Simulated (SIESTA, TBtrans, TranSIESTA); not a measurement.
# 1 layer of MgO(001) between V(100) leads: electron transport, first of a series, part 2 of 5

How does the conductance change along a series of junctions, the first being 1 layer of MgO(001) between V(100) leads? The current runs along the third cell vector; the first and last atoms are layers of the leads.

SIESTA 5.4.2, TranSIESTA 5.4.2 and TBtrans 5.4.2; PBE, numerical atomic orbitals (SZP), PseudoDojo norm-conserving files converted to PSML; Green functions with half-infinite leads (the session's first sound run).

So far. Step 2 (Bulk run of the lead): SIESTA lists orbital radii in bohr. The longest on the lead's atoms, 7.34 bohr, is 3.88 Å, so two such orbitals overlap up to 7.77 Å; the nearest atoms of layers two apart are 10.68 Å apart. The projectors of the pseudopotentials let the Hamiltonian reach a little farther than the overlap.

## 3. The junction at zero bias, 19 atoms, case layers 1

This step: PBE, numerical atomic orbitals (SZP), PseudoDojo norm-conserving files converted to PSML; open system by non-equilibrium Green functions (TranSIESTA 5.4.2).

The scattering region is made self-consistent with the leads attached; the density comes from a contour in the complex plane, and the charge is free to flow in or out.

File DEV.fdf:

```
SystemLabel DEV
NumberOfAtoms 19
NumberOfSpecies 3
%block ChemicalSpeciesLabel
  1 23 V
  2 8 O
  3 12 Mg
%endblock ChemicalSpeciesLabel
LatticeConstant 1.0 Ang
%block LatticeVectors
  2.990000 0.000000 0.000000
  0.000000 2.990000 0.000000
  0.000000 0.000000 28.220000
%endblock LatticeVectors
AtomicCoordinatesFormat Ang
%block AtomicCoordinatesAndAtomicSpecies
  0.000000 0.000000 0.747500 1
  1.495000 1.495000 2.242500 1
  0.000000 0.000000 3.737500 1
  1.495000 1.495000 5.232500 1
  0.000000 0.000000 6.727500 1
  1.495000 1.495000 8.222500 1
  0.000000 0.000000 9.717500 1
  1.495000 1.495000 11.212500 1
  1.495000 1.495000 13.362500 2
  0.000000 0.000000 13.362500 3
  1.495000 1.495000 15.512500 1
  0.000000 0.000000 17.007500 1
  1.495000 1.495000 18.502500 1
  0.000000 0.000000 19.997500 1
  1.495000 1.495000 21.492500 1
  0.000000 0.000000 22.987500 1
  1.495000 1.495000 24.482500 1
  0.000000 0.000000 25.977500 1
  1.495000 1.495000 27.472500 1
%endblock AtomicCoordinatesAndAtomicSpecies
XC.Functional GGA
XC.Authors PBE
PAO.BasisSize SZP
PAO.EnergyShift 0.01 Ry
PAO.SplitNorm 0.15
Mesh.Cutoff 300 Ry
ElectronicTemperature 300 K
Spin non-polarized
MaxSCFIterations 200
SCF.MustConverge true
SCF.DM.Tolerance 0.002
SCF.H.Tolerance 0.03 eV
TS.SCF.DM.Tolerance 0.0001
TS.SCF.H.Tolerance 2.205e-04 Ry
SCF.Mixer.Method Pulay
SCF.Mixer.Weight 0.05
SCF.Mixer.History 10
WriteMullikenPop 1
%block kgrid.MonkhorstPack
  10 0 0 0.0
  0 10 0 0.0
  0 0 2 0.0
%endblock kgrid.MonkhorstPack
%block TS.Elecs
  Left
  Right
%endblock TS.Elecs
%block TS.Elec.Left
  HS ELEC.TSHS
  DM-init bulk
  chemical-potential Left
  semi-inf-direction -A3
  electrode-position 1
  bulk true
  Eta 0.0001 eV
  Out-of-core true
  tbt.Out-of-core false
%endblock TS.Elec.Left
%block TS.Elec.Right
  HS ELEC.TSHS
  DM-init bulk
  chemical-potential Right
  semi-inf-direction +A3
  electrode-position end -1
  bulk true
  Eta 0.0001 eV
  Out-of-core true
  tbt.Out-of-core false
%endblock TS.Elec.Right
%block TS.ChemPots
  Left
  Right
%endblock TS.ChemPots
%block TS.ChemPot.Left
  mu V/2
  contour.eq
    begin
      C-Left
      T-Left
    end
%endblock TS.ChemPot.Left
%block TS.Contour.C-Left
  part circle
  from -100.0 eV + V/2 to -10 kT + V/2
  points 40
  method g-legendre
%endblock TS.Contour.C-Left
%block TS.Contour.T-Left
  part tail
  from prev to inf
  points 10
  method g-fermi
%endblock TS.Contour.T-Left
%block TS.ChemPot.Right
  mu -V/2
  contour.eq
    begin
      C-Right
      T-Right
    end
%endblock TS.ChemPot.Right
%block TS.Contour.C-Right
  part circle
  from -100.0 eV - V/2 to -10 kT - V/2
  points 40
  method g-legendre
%endblock TS.Contour.C-Right
%block TS.Contour.T-Right
  part tail
  from prev to inf
  points 10
  method g-fermi
%endblock TS.Contour.T-Right
TS.Elecs.Neglect.Principal true
TS.Contours.Eq.Pole 2.5 eV
%block TS.Contours.nEq
  neq
%endblock TS.Contours.nEq
%block TS.Contour.nEq.neq
  part line
  from -|V|/2 - 5 kT to |V|/2 + 5 kT
  delta 0.02 eV
  method mid-rule
%endblock TS.Contour.nEq.neq
Diag.ParallelOverK true
SaveElectrostaticPotential true
DM.UseSaveDM true
SolutionMethod transiesta
TS.Voltage 0 eV
TS.SCF.dQ.Converge false
TS.Contours.nEq.Eta 0.005 eV
```

Started as:

```
$ OMP_NUM_THREADS=1 mpirun -n 4 siesta DEV.fdf > s0.scf0.out
```

The program printed:

```text
[set-up: chosen lines alone; mixer, timer, moment and ruler lines and repeats of a warning are left out throughout]
                           *  WELCOME TO SIESTA  *
reinit: Reading from file DEV.fdf
reinit: System Label: DEV
Semicore shell(s) with  8 electrons included in the valence for V
Semicore shell(s) with  8 electrons included in the valence for Mg
# WARNING: This information might be incomplete!
siesta: System type = bulk
initatomlists: Number of atoms, orbitals, and projectors:     19   238   327
redata: Spin configuration                          = none
redata: Mesh Cutoff                                 =   300.0000 Ry
redata: Max. number of SCF Iter                     =      200
Total number of electrons:   237.000000
siesta: k-grid: Number of k-points = 116
Electrode: Left has very few k-points in the semi-infinite direction, at least 20 is recommended.
ts: Voltage                                         =    0.0000 Volts
ts: Electronic temperature                          =  300.000000 K
ts: Solution method                                 =    BTD
ts:           >> Electrodes <<
ts: >> Left
ts:   Semi-infinite direction for electrode         = negative wrt. E3
ts:   Chemical shift                                =    0.000000 eV
ts:   Electronic temperature                        =  300.000000 K
ts:   Bulk H, S in electrode region                 =    T
ts: >> Right
ts:   Semi-infinite direction for electrode         = positive wrt. E3
ts:   Chemical shift                                =    0.000000 eV
ts:   Electronic temperature                        =  300.000000 K
ts:   Bulk H, S in electrode region                 =    T
ts:            >> Residual contour <<
ts:    Number of poles                              =   16
ts:          >> Equilibrium contour <<
 Left principal cell is perfect!
 Right principal cell is perfect!
Attempting to read DM, EDM from TSDE file... Failed...
Attempting to read DM from file... Failed...
transiesta: Initialization run using siesta
InitMesh: MESH = 32 x 32 x 300 = 307200
InitMesh: Mesh cutoff (required, used) =   300.000   312.342 Ry
[...]
iscf     Eharris(eV)        E_KS(eV)     FreeEng(eV)     dDmax    Ef(eV) dHmax(eV)
   scf:    1   -35421.432781   -35986.287403   -35986.323615  1.727732 -4.887383197.808890
   scf:    2    44034.262114   -10762.744342   -10762.802066  1.662059 -8.443215**********
   scf:    3   -38115.357928   -36006.506092   -36006.565755  1.426919 -4.952891107.968782
   scf:    4   -35830.765536   -36113.463589   -36113.505843  0.445105 -5.141599122.016375
   scf:    5   -36202.892566   -36180.932540   -36180.976742  0.105610 -5.311707 28.183245
   scf:    6   -36176.942168   -36181.778903   -36181.833676  0.053449 -5.405638 22.721124
   scf:    7   -36176.515137   -36181.326782   -36181.388339  0.049250 -5.478816 19.293836
   scf:    8   -35966.653160   -36123.794909   -36123.849309  0.194460 -5.952778113.324277
   scf:    9   -36088.673675   -36176.269842   -36176.338842  0.300562 -6.280243 50.600729
   scf:   10   -35768.867993   -36017.265308   -36017.345919  0.275212 -6.474454176.664172
   scf:   11   -36195.937483   -36117.116505   -36117.189445  0.127948 -6.438721113.743545
   scf:   12   -36205.647597   -36169.582968   -36169.656453  0.120842 -6.493349 65.967700
   scf:   13   -36174.617871   -36172.326677   -36172.401865  0.032082 -6.537632 60.806798
   scf:   14   -36179.457121   -36176.050216   -36176.125676  0.027225 -6.553227 53.452414
   scf:   15   -36195.194371   -36187.698021   -36187.770810  0.046366 -6.543364 25.183408
   scf:   16   -36189.746631   -36190.983838   -36191.054761  0.052185 -6.524800  4.677972
   scf:   17   -36189.242878   -36190.596983   -36190.668261  0.023823 -6.524535  9.470676
   scf:   18   -36190.693025   -36191.035359   -36191.106220  0.021299 -6.523149  3.259905
   scf:   19   -36190.880639   -36191.036504   -36191.107388  0.010628 -6.524649  2.957316
   scf:   20   -36191.073107   -36191.078594   -36191.148973  0.008398 -6.515724  0.295848
   scf:   21   -36191.078862   -36191.078793   -36191.149163  0.000374 -6.516013  0.223055
   scf:   22   -36191.078743   -36191.078788   -36191.149146  0.000266 -6.516139  0.266469
   scf:   23   -36191.078833   -36191.078816   -36191.149163  0.000296 -6.516374  0.270427
   scf:   24   -36191.079222   -36191.079040   -36191.149372  0.000643 -6.517655  0.190786
[... further lines left out ...]
ts-q:    80.331    77.344     0.689    77.344     0.672  0.353E-01
ts-scf:   14   -46394.728083   -46393.937598   -46393.937598  0.002987 -6.518517  1.166724
ts-q:    80.320    77.344     0.678    77.344     0.666  0.717E-02
ts-scf:   15   -46392.937236   -46393.447543   -46393.447543  0.001449 -6.518517  0.203329
ts-q:    80.314    77.344     0.671    77.344     0.662 -0.101E-01
ts-scf:   16   -46392.769270   -46393.115978   -46393.115978  0.000914 -6.518517  0.337190
ts-q:    80.318    77.344     0.676    77.344     0.664  0.195E-02
ts-scf:   17   -46393.491159   -46393.300375   -46393.300375  0.000727 -6.518517  0.080104
ts-q:    80.317    77.344     0.676    77.344     0.664 -0.796E-04
ts-scf:   18   -46393.193756   -46393.247721   -46393.247721  0.000223 -6.518517  0.024768
ts-q:    80.316    77.344     0.675    77.344     0.664 -0.123E-02
ts-scf:   19   -46393.176575   -46393.212525   -46393.212525  0.000074 -6.518517  0.013182
ts-q:    80.317    77.344     0.676    77.344     0.664  0.382E-03
ts-scf:   20   -46393.306047   -46393.258788   -46393.258788  0.000110 -6.518517  0.039283
ts-q:    80.317    77.344     0.675    77.344     0.664 -0.787E-03
ts-scf:   21   -46393.230968   -46393.245259   -46393.245259  0.000294 -6.518517  0.010130
ts-q:    80.316    77.344     0.675    77.344     0.664 -0.120E-02
ts-scf:   22   -46393.238952   -46393.242242   -46393.242242  0.000106 -6.518517  0.007908
ts-q:    80.316    77.344     0.675    77.344     0.664 -0.770E-03
ts-scf:   23   -46393.261917   -46393.251940   -46393.251940  0.000029 -6.518517  0.008315
ts-q:    80.316    77.344     0.675    77.344     0.664 -0.799E-03
ts-scf:   24   -46393.249688   -46393.250823   -46393.250823  0.000047 -6.518517  0.004735
ts-q:    80.316    77.344     0.675    77.344     0.664 -0.891E-03
ts-scf:   25   -46393.242629   -46393.246756   -46393.246756  0.000030 -6.518517  0.002914
SCF Convergence by DM+H criterion
max |DM_out - DM_in|         :     0.0000297099
max |H_out - H_in|      (eV) :     0.0029140589
     Q(TS) - Q(dev)          :    -0.0008907473
SCF cycle converged after 25 iterations
[...]
siesta: E_KS(eV) =           -36190.9695
[...]
Max    0.994817    constrained
[...]
Max    0.994817    constrained
[...]
transiesta: Charge distribution, target =    237.00000
Total charge                  [Q]  :    236.99911
Device                        [D]  :     80.31639
Left                          [E1] :    77.34359
Left                 / device [C1] :     0.67511
Right                         [E2] :    77.34359
Right                / device [C2] :     0.66402
Other                         [O]  :      0.65641
Excess charge                [dQ]  : -8.90747E-04
[...]
siesta: Final energy (eV):
siesta:  Band Struct. =   -8154.730758
siesta:       Kinetic =   15489.039315
siesta:       Hartree =    8441.722630
siesta:         Edftu =       0.000000
siesta:       Eso     =       0.000000
siesta:    Ext. field =       0.000000
siesta:         Exch. =   -5294.856919
siesta:         Corr. =    -347.257517
siesta:     Bulk bias =       0.000000
siesta:   Exch.-corr. =   -5642.114436
siesta:  Ion-electron =  -34752.965860
siesta:       Ion-ion =  -19726.651175
siesta:       Ekinion =       0.000000
siesta: D3 dispersion =       0.000000
siesta:         Total =  -36190.969526
ts:         E-dN  =       0.000000
ts:     Band Stru =   -2827.385190
ts:       Kinetic =    5433.333002
ts:      Ion-elec =  -34899.536777
ts:         Total =  -46393.246756
siesta:         Fermi =      -6.518517
siesta: Atomic forces (eV/Ang):
siesta:      1   -0.000000   -0.000000    0.003751
siesta:      2    0.000000    0.000000    0.009244
siesta:      3   -0.000000   -0.000000    0.000488
siesta:      4   -0.000000    0.000000    0.001830
siesta:      5   -0.000000    0.000000   -0.201844
siesta:      6    0.000000   -0.000000    0.526233
siesta:      7   -0.000000    0.000000    0.963492
siesta:      8    0.000000    0.000000   -0.674394
siesta:      9   -0.000000    0.000000    0.002419
siesta:     10   -0.000000   -0.000000   -0.030950
siesta:     11    0.000000    0.000000    0.608053
siesta:     12    0.000000    0.000000   -0.994817
siesta:     13   -0.000000    0.000000   -0.261446
siesta:     14   -0.000000   -0.000000    0.124518
siesta:     15    0.000000    0.000000   -0.047753
siesta:     16   -0.000000    0.000000   -0.030381
siesta:     17   -0.000000   -0.000000   -0.011661
siesta:     18   -0.000000    0.000000   -0.009626
siesta:     19    0.000000    0.000000   -0.004133
siesta: ----------------------------------------
siesta:    Tot   -0.000000   -0.000000   -0.026977
[...]
WARNING: BASIS_ENTHALPY and BASIS_HARRIS_ENTHALPY files are deprecated. They will be removed in future releases.
[...]
Mulliken Atomic Populations:
Atom #   charge [q] valence [e]  Species
     1    -0.000000   13.000000  V
     2    -0.000000   13.000000  V
     3     0.000032   12.999968  V
     4     0.000029   12.999971  V
     5     0.002576   12.997424  V
     6    -0.011985   13.011985  V
     7     0.010225   12.989775  V
     8     0.101753   12.898247  V
     9    -0.560250    6.560250  O
    10     0.356072    9.643928  Mg
    11     0.099846   12.900154  V
    12     0.000323   12.999677  V
    13     0.006076   12.993924  V
    14    -0.004067   13.004067  V
    15     0.000433   12.999567  V
    16    -0.000157   13.000157  V
    17    -0.000015   13.000015  V
    18     0.000000   13.000000  V
    19     0.000000   13.000000  V
--------------------
 Total     0.000891
[...]
Job completed
Job completed
```

Wall time 3.4 min (4 MPI ranks of Arm Neoverse V1, shared host); peak memory 0.93 GiB.

This step gave:

```
orbitals                         : 238
excess charge of the open region : -8.91e-4 e
```

The open region is not held to a fixed charge; it ends 8.9e-4 electron under neutrality, which is small.

## 4. T(E) at 0 V, 19 atoms, case layers 1

This step: PBE, numerical atomic orbitals (SZP), PseudoDojo norm-conserving files converted to PSML; open system by non-equilibrium Green functions (TBtrans 5.4.2).

T(E) comes from the Green function of the saved Hamiltonian with both leads attached, energy by energy.

File TBT.fdf:

```
TS.Voltage 0 eV
%block TBT.k
  18 0 0 0.0
  0 18 0 0.0
  0 0 1 0.0
%endblock TBT.k
%block TBT.Contour.line
  from -1.02 eV to 1.02 eV
  delta 0.04 eV
  method mid-rule
%endblock TBT.Contour.line
TBT.T.Bulk true
TBT.DOS.Gf true
TBT.T.Eig 0
TBT.Elecs.Eta 0.0001 eV
%include DEV.fdf
```

Started as:

```
$ OMP_NUM_THREADS=1 mpirun -n 4 tbtrans TBT.fdf > s0.tbt0.out
```

The program printed:

```text
[set-up: chosen lines alone; mixer, timer, moment and ruler lines and repeats of a warning are left out throughout]
                           *  WELCOME TO TBtrans  *
reinit: Reading from file TBT.fdf
reinit: System Label: DEV
tbt: Number of transport k-points = 164
tbt: Electronic temperature (reference)             =  300.0000 K
tbt: No applied bias
tbt:           >> Electrodes <<
tbt: >> Left
tbt:   Chemical shift                               =    0.000000 eV
tbt:   Electronic temperature                       =  300.000000 K
tbt:   Electrode self-energy imaginary Eta          =  0.1000E-03 eV
tbt: >> Right
tbt:   Chemical shift                               =    0.000000 eV
tbt:   Electronic temperature                       =  300.000000 K
tbt:   Electrode self-energy imaginary Eta          =  0.1000E-03 eV
ts:              >> TBtrans contour <<
 Left principal cell is perfect!
 Right principal cell is perfect!
Region (7): [A]-device
  [ 7 -- 13 ]
  [ 1 -- 6 ]
  [ 7 -- 11 ]
  [ 14 -- 19 ]
  [ 10 -- 13 ]
Region (2): [TRI] device region
tbt: [memory] sum of electrode and sparse: 6.236 MB
tbt: Estimated file size of DEV.TBT.nc: 7.699 MB
[...]
Currents (ensure entire Fermi function window):
Left -> Right, V [V] / I [A]:  0.00000     V /  0.00000     A
Left -> Right, V [V] / P [W]:  0.00000     V /  0.00000     W
```

It took 1.8 min on 4 MPI ranks; peak memory 0.19 GiB.

This step gave:

```yaml
transmission_at_the_fermi_level: 0.4542
open_channels_of_the_lead: 2.562
conductance: 0.4297 G₀
conductance_per_area: 3.72e14 S/m²
thermopower: -12.26 μV/K
```

One spin. The transmission by energy, zero at the Fermi level:

energy (eV), transmission and a bar from the least value:
```
   -1.000      0.259 ############
   -0.960      0.294 ###############
   -0.920      0.286 ##############
   -0.800      0.233 ##########
   -0.720      0.268 #############
   -0.600      0.205 ########
   -0.520      0.238 ##########
   -0.440      0.249 ###########
   -0.320      0.319 #################
   -0.240      0.340 ##################
   -0.200      0.352 ###################
   -0.160      0.349 ###################
   -0.040      0.389 ######################
    0.000      0.454 ############################
    0.040      0.458 ############################
    0.120      0.482 ##############################
    0.160      0.447 ###########################
    0.240      0.409 ########################
    0.320      0.348 ###################
    0.440      0.201 #######
    0.520      0.227 #########
    0.600      0.196 #######
    0.720      0.186 ######
    0.800      0.150 ###
    0.920      0.134 ##
    1.000      0.112
```

At the mean Fermi level; k in fractions of b1, b2. Transmission by k, the first 40 of 164 rows:

| k1 | k2 | weight | t |
| --- | --- | --- | --- |
| -0.4444 | 0 | 0.006173 | 0.6784 |
| -0.3889 | 0 | 0.006173 | 0.4728 |
| -0.3333 | 0 | 0.006173 | 0.2334 |
| -0.2778 | 0 | 0.006173 | 1.037 |
| -0.2222 | 0 | 0.006173 | 0.09633 |
| -0.1667 | 0 | 0.006173 | 0.1971 |
| -0.1111 | 0 | 0.006173 | 0.004397 |
| -0.05556 | 0 | 0.006173 | 5.41e-4 |
| 0 | 0 | 0.003086 | 1.89e-4 |
| 0.5 | 0 | 0.003086 | 1.033 |
| -0.4444 | 0.05556 | 0.006173 | 0.9643 |
| -0.3889 | 0.05556 | 0.006173 | 0.7095 |
| -0.3333 | 0.05556 | 0.006173 | 0.7198 |
| -0.2778 | 0.05556 | 0.006173 | 0.9939 |
| -0.2222 | 0.05556 | 0.006173 | 0.5606 |
| -0.1667 | 0.05556 | 0.006173 | 0.1602 |
| -0.1111 | 0.05556 | 0.006173 | 0.9531 |
| -0.05556 | 0.05556 | 0.006173 | 2.97e-4 |
| 0 | 0.05556 | 0.006173 | 5.41e-4 |
| 0.05556 | 0.05556 | 0.006173 | 2.97e-4 |
| 0.1111 | 0.05556 | 0.006173 | 0.9531 |
| 0.1667 | 0.05556 | 0.006173 | 0.1602 |
| 0.2222 | 0.05556 | 0.006173 | 0.5606 |
| 0.2778 | 0.05556 | 0.006173 | 0.9939 |
| 0.3333 | 0.05556 | 0.006173 | 0.7198 |
| 0.3889 | 0.05556 | 0.006173 | 0.7095 |
| 0.4444 | 0.05556 | 0.006173 | 0.9643 |
| 0.5 | 0.05556 | 0.006173 | 1.167 |
| -0.4444 | 0.1111 | 0.006173 | 0.9934 |
| -0.3889 | 0.1111 | 0.006173 | 0.6713 |
| -0.3333 | 0.1111 | 0.006173 | 0.5885 |
| -0.2778 | 0.1111 | 0.006173 | 0.6287 |
| -0.2222 | 0.1111 | 0.006173 | 0.4751 |
| -0.1667 | 0.1111 | 0.006173 | 0.1241 |
| -0.1111 | 0.1111 | 0.006173 | 0.3452 |
| -0.05556 | 0.1111 | 0.006173 | 0.9531 |
| 0 | 0.1111 | 0.006173 | 0.004397 |
| 0.05556 | 0.1111 | 0.006173 | 0.9531 |
| 0.1111 | 0.1111 | 0.006173 | 0.3452 |
| 0.1667 | 0.1111 | 0.006173 | 0.1241 |

Mulliken DOS an atom, one spin over height of the atomic layer and energy from the Fermi level.

Ten even steps from '0' (0.0 states/eV) to '9' (11.0 states/eV), each cell a mean:
```
000000
000000
000000
090901
000000
000000
010100
010100
010100
000000
010000
000000
000000
000000
000000
000000
000000
000000
000000
000000
000000
000001
```
Columns: height of the atomic layer (Å) from 9.72 to 18.5 (not evenly spaced); rows upwards: energy from the Fermi level (eV) from -1 to 1.

One spin. Open channels of the lead against energy, zero at the Fermi level:

```
energy (eV)  open channels of the lead
     -1.000                       2.03
     -0.920                       2.23
     -0.800                       2.06
     -0.720                       2.33
     -0.600                       2.13
     -0.520                       2.19
     -0.440                       2.34
     -0.320                       2.50
     -0.240                       2.79
     -0.160                       2.62
     -0.040                       2.57
      0.000                       2.56
      0.040                       2.41
      0.160                       2.07
      0.240                       1.95
      0.320                       1.66
      0.440                       1.14
      0.520                       1.13
      0.600                       1.07
      0.720                      0.981
      0.800                      0.882
      0.920                      0.944
      1.000                      0.968
```

One spin; device region. Density of states, device against energy, zero at the Fermi level; read off at these points:

| energy (eV) | density of states, device (states/eV) |
| --- | --- |
| -1.000 | 4.23 |
| -0.920 | 4.57 |
| -0.800 | 4.01 |
| -0.720 | 3.97 |
| -0.600 | 3.53 |
| -0.520 | 3.78 |
| -0.440 | 3.69 |
| -0.320 | 3.83 |
| -0.240 | 3.90 |
| -0.160 | 3.82 |
| -0.040 | 4.05 |
| 0.000 | 4.68 |
| 0.040 | 4.09 |
| 0.160 | 4.05 |
| 0.240 | 4.10 |
| 0.320 | 4.58 |
| 0.440 | 3.19 |
| 0.520 | 2.46 |
| 0.600 | 1.94 |
| 0.720 | 56.8 |
| 0.800 | 1.31 |
| 0.920 | 1.31 |
| 1.000 | 1.21 |

The conductance is 0.430 G0. By hand: With G0 = 2e²/h = 77.48 µS, G = 0.430 × 77.48 µS = 33.3 µS, a resistance of 30.0 kΩ a cell. Mott's formula S = −(π²k²T/3e) d ln T/dE has the factor 7.33 µV/K × eV at 300 K; T(−0.05 eV) = 0.3765 and T(+0.05 eV) = 0.4595 give a slope of 1.99 per eV and S ≈ -14.6 µV/K, against -12.3 from the full integral. Per area that is a resistance of 0.00269 Ω µm², or 2.22 fΩ m² once the contact resistance of the lead's 2.504 channels (thermal mean) is taken off.

(Continued in part 3 of 5.)

[Logs are printed without paths, hosts, clocks, repeated set-up lines and the standing remarks that a program may print on its own settings, such as how far it seeks lower states.]

[Hosts, paths, dates, database ids (printed as entryN), source tags and the programs' standing remarks are cut or masked in the printed files.]

[The hand estimate by Mott's formula is printed only where it lies within 25 % of the full integral.]
